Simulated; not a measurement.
# Calculated records

**3-layer puckered GeSe (AB) in a perpendicular field**

The cell holds 12 atoms: 6 Ge and 6 Se. Its edges and angles: a = 4.333 Å, b = 3.924 Å, c = 31.608 Å, α = 90.0°, β = 90.0°, γ = 90.0°. Regions: layer 1: puckered GeSe, 4 atoms (2 Ge and 2 Se); layer 2: puckered GeSe, 4 atoms (2 Ge and 2 Se); layer 3: puckered GeSe, 4 atoms (2 Ge and 2 Se). Vacuum lies along c.

```xyz
12
Lattice="4.3331 0.0000 0.0000 0.0000 3.9245 0.0000 0.0000 0.0000 31.6077" Properties=species:S:1:pos:R:3
Ge    0.1889    0.0000    9.0000
Se    1.9423    1.9622    9.0322
Se    4.1156    0.0000   11.5024
Ge    2.3671    1.9622   11.5575
Ge    0.2432    1.9622   14.4800
Se    1.9757    0.0000   14.5997
Se    4.1422    1.9622   17.0080
Ge    2.4097    0.0000   17.1277
Ge    0.2005    0.0000   20.0502
Se    1.9490    1.9622   20.1053
Se    4.1089    0.0000   22.5754
Ge    2.3554    1.9622   22.6077
```

* method: plane-wave DFT, PBE-D3(BJ), built-in PAW (and 1 further level or step)
* program: unnamed code
* settings of one run: cutoff 420 eV, 10×12×1 k-mesh, Fermi-Dirac occupations, smearing width 0.02585 eV, 3 layers, stack 3-layer puckered GeSe (AB), PAW set soft 2
* cost: 12 runs, 45 min in all on 4 threads of Intel Xeon Platinum 8259CL at 2.50GHz (Skylake/Cascade Lake), shared host (the runs of this entry)
* notes: The program’s warnings: dispersion switch in reach and xc potential rough in thin density. Semilocal functionals give gaps that are too small, and excitons are not included. Spin-orbit coupling is left out.
* gap without field: 1.08 eV
* ionisation energy, upper face: 4.64 eV
* electron affinity, upper face: 3.56 eV
* equivalent conductor thickness, atoms held: 15.3 Å

The induced dipole equals that of a perfect conductor 15.30 Å thick, while the outer atoms lie 13.61 Å apart; an out-of-plane ε follows only once a thickness t is chosen, by 1 − 1/ε = 15.30 Å / t. The gap goes from 1.08 eV to 0.86 eV at -0.4 V/Å.

[Logs are printed without paths, hosts, clocks, repeated set-up lines and the standing remarks that a program may print on its own settings, such as how far it seeks lower states.]

[Hosts, paths, dates, database ids (printed as entryN), source tags and the programs' standing remarks are cut or masked in the printed files.]

[Maps of the electrostatic potential energy from the program leave out the sawtooth potential of an applied field or a dipole correction, so their vacuum need not be flat; planar profiles and work functions include it.]
